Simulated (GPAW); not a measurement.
# STM contrast on 1T-BiSeBr monolayer, part 2 of 2

Aim: Tersoff-Hamann images of 1T-BiSeBr monolayer at several biases.

GPAW 26.7.0; GPAW, PAW setups; layer in a repeated cell with vacuum, relaxation of atoms and in-plane cell (the session's first sound run).

So far. Step 2 (Relaxation): The relaxation lowered the energy of the cell by 0.289 eV (energies extrapolated to zero smearing; the optimiser's log prints free energies). The largest force left on a free atom is 0.020 eV/Å.

## 3. Plane waves, PBE

The work function is the vacuum plateau of the electrostatic potential less the Fermi level; a dipole layer lets the two faces have plateaus of their own.

This step: GPAW, PAW setups; slab in vacuum (GPAW 26.7.0).

The cell differs from the one that the last finished run ended in (c 21.005 → 21.466 Å).

The input, run.py:

```python
import json
import numpy as np
from ase import Atoms
from ase.dft.stm import STM
from gpaw import GPAW, PW

slab = Atoms(
    ['Br', 'Bi', 'Se'],
    positions=[
        [2.09169, 1.20764, 9.00000],
        [0.00000, -0.00000, 10.91660],
        [0.00000, 2.41528, 12.46638]],
    cell=[[4.18339, -0.0, 0.0], [-2.09169, 3.62292, 0.0], [0.0, 0.0, 21.4664]],
    pbc=[True, True, False])

slab.calc = GPAW(mode=PW(400), xc='PBE', kpts={'size': (9, 9, 1), 'gamma': True},
                 occupations={'name': 'fermi-dirac', 'width': 0.05}, nbands='160%',
                 convergence={'density': 1e-05}, maxiter=200,
                 poissonsolver={'dipolelayer': 'xy'},
                 symmetry={'tolerance': 1e-3}, txt='slab.txt')
result = {}
energy = slab.get_potential_energy()
fermi = slab.calc.get_fermi_level()
v = slab.calc.get_electrostatic_potential().mean((0, 1)) - fermi
n = slab.calc.get_pseudo_density().mean((0, 1))
L = slab.cell[2, 2]
z = np.arange(len(v)) * L / len(v)
low, high = slab.positions[:, 2].min(), slab.positions[:, 2].max()
below, above = np.interp([low - 6.8, high + 6.8], z, v)
slopes = [np.interp(x, z, np.gradient(v, z)) for x in (low - 6.8, high + 6.8)]
eps = np.array([[slab.calc.get_eigenvalues(k, s) for k in range(len(slab.calc.get_ibz_k_points()))]
                for s in range(slab.calc.get_number_of_spins())]) - fermi
top, bottom = eps[eps < 0].max(), eps[eps > 0].min()
dipole = slab.get_dipole_moment()[2]
print(f'energy {energy:.4f} eV, Fermi level {fermi:.4f} eV, dipole {dipole:.5f} e A')
print(f'potential 6.8 A off the faces, from the Fermi level: lower {below:.4f} eV, upper {above:.4f} eV')
print(f'slope of the potential there: lower {slopes[0]:.5f}, upper {slopes[1]:.5f} eV/A')
print(f'nearest levels on the mesh: {top:.4f} and {bottom:.4f} eV')
print('magnetic moment', round(slab.get_magnetic_moment(), 3))
result.update(energy=energy, fermi=fermi, dipole=dipole, below=below, above=above, slopes=slopes, edges=[top, bottom],
              z=z.tolist(), v=v.tolist(), n=n.tolist(), positions=slab.positions.tolist(),
              forces=slab.get_forces(apply_constraint=False).tolist(), moments=slab.get_magnetic_moments().tolist())

# Images need the states of the whole zone, up to time reversal
slab.calc = slab.calc.fixed_density(symmetry={'point_group': False}, txt='states.txt', nbands='250%',
                                    convergence={'bands': 'CBM+1.8'})
stm = STM(slab)
result['stm'] = []
for bias in [-2.0, -1.0, 1.5]:
    height = high + 3.5
    current = stm.get_averaged_current(bias, height)
    x, y, h = stm.scan(bias, current)
    i, f = divmod(height / L * stm.ldos.shape[2], 1)
    I = abs((1 - f) * stm.ldos[:, :, int(i)] + f * stm.ldos[:, :, int(i) + 1])
    print(f'bias {bias} V: mean current at 3.5 A {current:.4e}, corrugation {np.ptp(h):.4f} A')
    result['stm'].append(dict(bias=bias, current=current, h=(h - high).tolist(), I=I.tolist()))
json.dump(result, open('result.json', 'w'))
```

Launch:

```sh
> OMP_NUM_THREADS=1 OPENBLAS_NUM_THREADS=1 python run.py
```

The program printed:

```text
energy -11.4415 eV, Fermi level -2.7467 eV, dipole 0.03118 e A
potential 6.8 A off the faces, from the Fermi level: lower 5.7440 eV, upper 5.3734 eV
slope of the potential there: lower -0.00001, upper 0.00001 eV/A
nearest levels on the mesh: -0.8340 and 0.7265 eV
magnetic moment 0.0
bias -2.0 V: mean current at 3.5 A 1.8968e-05, corrugation 0.5068 A
bias -1.0 V: mean current at 3.5 A 5.5125e-06, corrugation 0.4725 A
bias 1.5 V: mean current at 3.5 A 6.7239e-06, corrugation 0.1090 A
```

Wall time 86 s (1 thread of Arm Neoverse V2, shared host); peak memory 0.46 GiB.

Numbers from this step:

- dipole along the normal: 0.03118 e·Å
- levels nearest the Fermi level on the mesh: -0.8340, 0.7265 eV from the Fermi level
- upper work function: 5.373 eV
- lower work function: 5.744 eV
- corrugation -2: 0.5068 Å
- corrugation -1: 0.4725 Å
- corrugation 1.5: 0.1090 Å
- upper ionisation energy: 6.207 eV

The electrostatic potential energy of an electron (without an applied field's), less the Fermi level, planar mean by z:

z (Å), electrostatic potential energy of an electron (without an applied field's), less the Fermi level, planar mean (eV) and a bar from the least value:
```
        0        5.6 ##############################
        1        5.7 ##############################
        2        5.7 ##############################
        3        5.7 ##############################
        4        5.7 ##############################
        5        5.7 ##############################
        6        5.7 ##############################
        7        5.7 ##############################
        8        4.2 ############################
        9       -8.7 ########
       10       -1.0 ####################
       11      -14.2 
       12       -5.7 #############
       13       -1.4 ###################
       14        5.0 #############################
       15        5.4 #############################
       16        5.4 #############################
       17        5.4 #############################
       18        5.4 #############################
       19        5.4 #############################
       20        5.4 #############################
       21        5.4 #############################
```

The pseudo valence density, planar mean oscillates, so the rows of the table below give means over windows of 1 Å about each position, cut where the curve ends. Its maxima inside the range that stand out by 2 % of the span (Å: e/Å³): 9.4: 0.288, 10.9: 0.972, 12.9: 0.249. Its minima: 9.9: 0.218, 12.5: 0.150.

Table of pseudo valence density, planar mean by z; means over each step:

z (Å), pseudo valence density, planar mean (e/Å³) and a bar:
```
        5      0.000 
        6      0.000 
        7      0.006 
        8      0.105 ####
        9      0.265 ###########
       10      0.273 ############
       11      0.703 ##############################
       12      0.289 ############
       13      0.179 ########
       14      0.026 #
       15      0.001 
       16      0.000
```

Tip height over the top atom over a1 and a2. Sample bias -2 V, constant current at the mean current 3.5 Å over the top atom.

Ten even steps from '_' (3.23 Å) to '@' (3.74 Å):
```
____..::--++++****####****++++--::..____
__..::--++**##############**++--::..____
..::--++**####%%%%%%%%####**++--::......
::--++**##%%%%@@@@@@%%%%##**++--::......
--++**##%%%%@@@@@@@@%%%%##**++--::....::
==++####%%@@@@@@@@@@%%####++==--::..::--
++**##%%@@@@@@@@@@@@%%##**++--::::::::--
++**##%%@@@@@@@@@@%%##**++==--::..::--==
**####%%@@@@@@@@%%####**==--::....::--==
**####%%%%%%%%%%####**==--::......::--==
****####%%%%####****==--::..____..::--==
++**##########**++==--::..______..::--==
++++********++++==--::..________..::--==
==++++++++++==----::..__________..::----
--------------::::....________....::::--
::::::::::::::::..................::::::
..............::::::::::::::::::::......
______......::::--------------::::......
______....::----============----::....__
______..::--==++++******++++==--::..____
```
Columns: a1 from 0 to 0.95; rows upwards: a2 from 0 to 0.95.

Local density of states summed over the bias window over a1 and a2. Sample bias -2 V, constant height 3.5 Å over the top atom.

Ten even steps from '0' (0.99 × 1e-5 arbitrary) to '9' (3.99 × 1e-5 arbitrary):
```
00012234455443221000
00123445666544321000
01234567777654321000
12345678887654321000
12456889988654211001
23467899987643210001
34578999987543110011
34678999876432100012
35678888765321100112
35677877653211000112
34566665432110000112
34455544321100000112
33444433211000000112
22333221110000000111
12222111000000000011
11111100000000000001
00000000011111100000
00000001111111110000
00000111222222111000
00001123333333211000
```
Columns: a1 from 0 to 0.95; rows upwards: a2 from 0 to 0.95.

Tip height over the top atom over a1 and a2. Sample bias -1 V, constant current at the mean current 3.5 Å over the top atom.

Ten even steps from '_' (3.25 Å) to '@' (3.73 Å):
```
____..::--==++****####****++==--::..____
__..::--++****##########****++--::..____
..::--++**####%%%%%%%%####**++--::......
::--++**####%%@@@@@@%%####**++--::......
--==**####%%@@@@@@@@%%####**==--::....::
==++**##%%@@@@@@@@@@%%##**++==--::..::--
++**##%%@@@@@@@@@@@@%%##**++--::::::::--
++**##%%@@@@@@@@@@%%##**++==--::..::--==
**####%%@@@@@@@@%%####**==--::....::--==
**####%%%%%%%%%%####**==--::......::--==
****############****==--::........::--==
++****######****++==--::..______..::--==
++++********++++==--::..________..::--==
====++++++====----::....______....::----
--------------::::......____......::::--
::::::::::::::::..................::::::
..............::::::::::::::::::::......
______......::::--------------::::......
______....::----============----::....__
______..::--==++++******++++==--::..____
```
Columns: a1 from 0 to 0.95; rows upwards: a2 from 0 to 0.95.

Local density of states summed over the bias window over a1 and a2. Sample bias -1 V, constant height 3.5 Å over the top atom.

Values in units of 1e-5 arbitrary, 12 rows by 16 columns, each cell a mean:
```
0.3 0.4 0.4 0.5 0.6 0.7 0.7 0.7 0.7 0.7 0.6 0.6 0.5 0.4 0.4 0.3
0.4 0.4 0.5 0.6 0.7 0.8 0.9 0.9 0.8 0.8 0.7 0.6 0.5 0.4 0.4 0.4
0.5 0.5 0.7 0.8 0.9 1.0 1.0 1.0 0.9 0.8 0.7 0.6 0.5 0.4 0.4 0.4
0.5 0.7 0.8 0.9 1.0 1.1 1.0 1.0 0.9 0.7 0.6 0.5 0.4 0.4 0.4 0.4
0.6 0.7 0.8 0.9 1.0 1.0 1.0 0.9 0.8 0.6 0.5 0.5 0.4 0.4 0.4 0.5
0.6 0.7 0.8 0.9 0.9 0.9 0.9 0.8 0.6 0.5 0.5 0.4 0.4 0.4 0.4 0.5
0.6 0.7 0.8 0.8 0.8 0.7 0.7 0.6 0.5 0.4 0.4 0.4 0.4 0.4 0.4 0.5
0.6 0.6 0.6 0.6 0.6 0.6 0.5 0.5 0.4 0.4 0.4 0.3 0.4 0.4 0.4 0.5
0.5 0.5 0.5 0.5 0.5 0.5 0.4 0.4 0.4 0.4 0.4 0.4 0.4 0.4 0.4 0.5
0.4 0.4 0.4 0.4 0.4 0.4 0.4 0.4 0.4 0.4 0.4 0.4 0.4 0.4 0.4 0.4
0.4 0.4 0.4 0.4 0.4 0.4 0.4 0.5 0.5 0.5 0.5 0.4 0.4 0.4 0.4 0.4
0.3 0.3 0.4 0.4 0.5 0.5 0.5 0.6 0.6 0.6 0.5 0.5 0.4 0.4 0.4 0.3
```
Columns: a1 from 0 to 0.95; rows upwards: a2 from 0 to 0.95.

Tip height over the top atom over a1 and a2. Sample bias 1.5 V, constant current at the mean current 3.5 Å over the top atom.

Values in Å, 12 rows by 16 columns, each cell a mean:
```
3.46 3.46 3.47 3.49 3.50 3.52 3.53 3.53 3.53 3.52 3.51 3.50 3.48 3.47 3.46 3.46
3.46 3.48 3.50 3.52 3.53 3.54 3.55 3.55 3.55 3.54 3.52 3.51 3.49 3.47 3.46 3.46
3.48 3.50 3.52 3.54 3.55 3.56 3.56 3.56 3.55 3.54 3.52 3.50 3.48 3.47 3.46 3.47
3.50 3.52 3.54 3.55 3.56 3.56 3.56 3.56 3.55 3.53 3.51 3.49 3.48 3.47 3.48 3.48
3.51 3.53 3.55 3.56 3.56 3.56 3.56 3.55 3.54 3.52 3.50 3.48 3.47 3.47 3.48 3.49
3.52 3.53 3.55 3.55 3.55 3.55 3.55 3.54 3.52 3.50 3.49 3.47 3.47 3.47 3.48 3.50
3.52 3.52 3.53 3.54 3.54 3.53 3.52 3.51 3.49 3.48 3.48 3.46 3.47 3.48 3.49 3.50
3.50 3.51 3.52 3.52 3.51 3.50 3.50 3.49 3.48 3.47 3.46 3.46 3.47 3.48 3.48 3.49
3.49 3.49 3.50 3.49 3.49 3.48 3.48 3.47 3.47 3.46 3.46 3.46 3.46 3.47 3.48 3.48
3.47 3.47 3.47 3.47 3.47 3.47 3.47 3.47 3.47 3.48 3.48 3.47 3.47 3.47 3.47 3.47
3.46 3.46 3.46 3.46 3.47 3.48 3.48 3.49 3.49 3.49 3.49 3.48 3.48 3.47 3.46 3.46
3.46 3.46 3.46 3.46 3.48 3.49 3.50 3.51 3.51 3.51 3.50 3.49 3.48 3.47 3.46 3.46
```
Columns: a1 from 0 to 0.95; rows upwards: a2 from 0 to 0.95.

Local density of states summed over the bias window over a1 and a2. Sample bias 1.5 V, constant height 3.5 Å over the top atom.

Ten even steps from '_' (6.20 × 1e-6 arbitrary) to '@' (7.67 × 1e-6 arbitrary):
```
______..::----==++****++==----::..______
____..::--==++**######**++==--::..______
__..::==++**##%%%%%%%%##**++==::..______
..::--++**##%%@@@@@@%%##**++--::..______
::--==**##%%@@@@@@@@%%##**==--::........
::--++##%%@@@@@@@@@@%%##++--::..........
--==**%%@@@@@@@@@@@@%%**==--::........::
==++##%%@@@@@@@@@@%%##++==--::......::--
==**##%%@@@@@@@@%%##**==--::..____..::--
==**##%%%%%%%%%%##**==--::....__....::--
==++**########**++==--::::..____..::::--
====++******++====--::::..______..::::--
----==++++==------::....________....::--
::----==----::::::....__________....::::
::::::::::::......________________......
..................__..........__........
__________............::::............__
__________......::::::::::::::......____
__________....::------------::....______
________..::::--==========--::::..______
```
Columns: a1 from 0 to 0.95; rows upwards: a2 from 0 to 0.95.

The layer is gapped, so the Fermi level lies somewhere inside the gap, set by smearing and numerics, and these work functions are no property of the material; the band edges below the vacuum level are. The potential is flat to 1.2e-5 eV/Å where it is read, so the vacuum is wide enough.

## 4. A changed run

One more run, with changed settings.

run.py: that of step 3 with these lines changed.

```diff
@@ -3,3 +3,2 @@
 from ase import Atoms
-from ase.dft.stm import STM
 from gpaw import GPAW, PW
@@ -17,3 +16,3 @@
                  occupations={'name': 'fermi-dirac', 'width': 0.05}, nbands='160%',
-                 convergence={'density': 1e-05}, maxiter=200,
+                 convergence={'density': 1e-05}, maxiter=6,
                  poissonsolver={'dipolelayer': 'xy'},
@@ -42,16 +41,2 @@
               forces=slab.get_forces(apply_constraint=False).tolist(), moments=slab.get_magnetic_moments().tolist())
-
-# Images need the states of the whole zone, up to time reversal
-slab.calc = slab.calc.fixed_density(symmetry={'point_group': False}, txt='states.txt', nbands='250%',
-                                    convergence={'bands': 'CBM+1.8'})
-stm = STM(slab)
-result['stm'] = []
-for bias in [-2.0, -1.0, 1.5]:
-    height = high + 3.5
-    current = stm.get_averaged_current(bias, height)
-    x, y, h = stm.scan(bias, current)
-    i, f = divmod(height / L * stm.ldos.shape[2], 1)
-    I = abs((1 - f) * stm.ldos[:, :, int(i)] + f * stm.ldos[:, :, int(i) + 1])
-    print(f'bias {bias} V: mean current at 3.5 A {current:.4e}, corrugation {np.ptp(h):.4f} A')
-    result['stm'].append(dict(bias=bias, current=current, h=(h - high).tolist(), I=I.tolist()))
 json.dump(result, open('result.json', 'w'))
```

The program printed:

```text
gpaw.KohnShamConvergenceError
```

The job ended after 14 s (1 thread; peak memory 0.23 GiB).

No converged result was reached; the numbers in the log don't describe the system.

The fault put into the input: too few SCF iterations (maxiter = 6).

## 5. Results

| Property | Result |
| --- | --- |
| work function, upper and lower face (Fermi level placed in the gap by the smearing) | 5.373 and 5.744 eV |
| ionisation energy from the upper face (highest filled level on the mesh) | 6.21 eV |
| electron affinity from the upper face (lowest empty Kohn-Sham level on the mesh) | 4.65 eV |
| dipole along the normal | 0.0312 e Å |
| corrugation at -2 V | 0.507 Å |
| corrugation at -1 V | 0.472 Å |
| corrugation at 1.5 V | 0.109 Å |

The corrugation at constant current is largest at -2 V, where the tip height varies by 0.51 Å over the cell. Negative sample bias images filled states, positive bias empty ones. The two faces differ by 0.37 eV, the step that the slab's dipole makes (e p/(ε0 A) gives 0.37 eV), so the dipole layer is needed. The levels nearest the Fermi level on the mesh lie 1.56 eV apart, so the slab is gapped there: the smearing puts the Fermi level inside the gap, and from either face the ionisation energy is the work function plus 0.83 eV. Both are Kohn-Sham levels on the mesh, and semilocal gaps are too small, so the affinity tends to come out too large and the ionisation energy too small. The images are of Tersoff-Hamann type: an s-wave tip, no tip-sample forces, heights closer than in a microscope. With elements this heavy, spin-orbit coupling can move band edges by tenths of an eV. The relaxation of atoms and cell ran in a fully periodic cell without the dipole layer, so the atoms of this polar layer felt a small spurious field. Biases count from a Fermi level whose place in the gap is arbitrary, so only their reach past the band edges has a meaning. The layer's cell and atoms come from the relaxation; spin-orbit coupling and temperature are left out.

[Logs are printed without paths, hosts, clocks, repeated set-up lines and the standing remarks that a program may print on its own settings, such as how far it seeks lower states.]

[Hosts, paths, dates, database ids (printed as entryN), source tags and the programs' standing remarks are cut or masked in the printed files.]
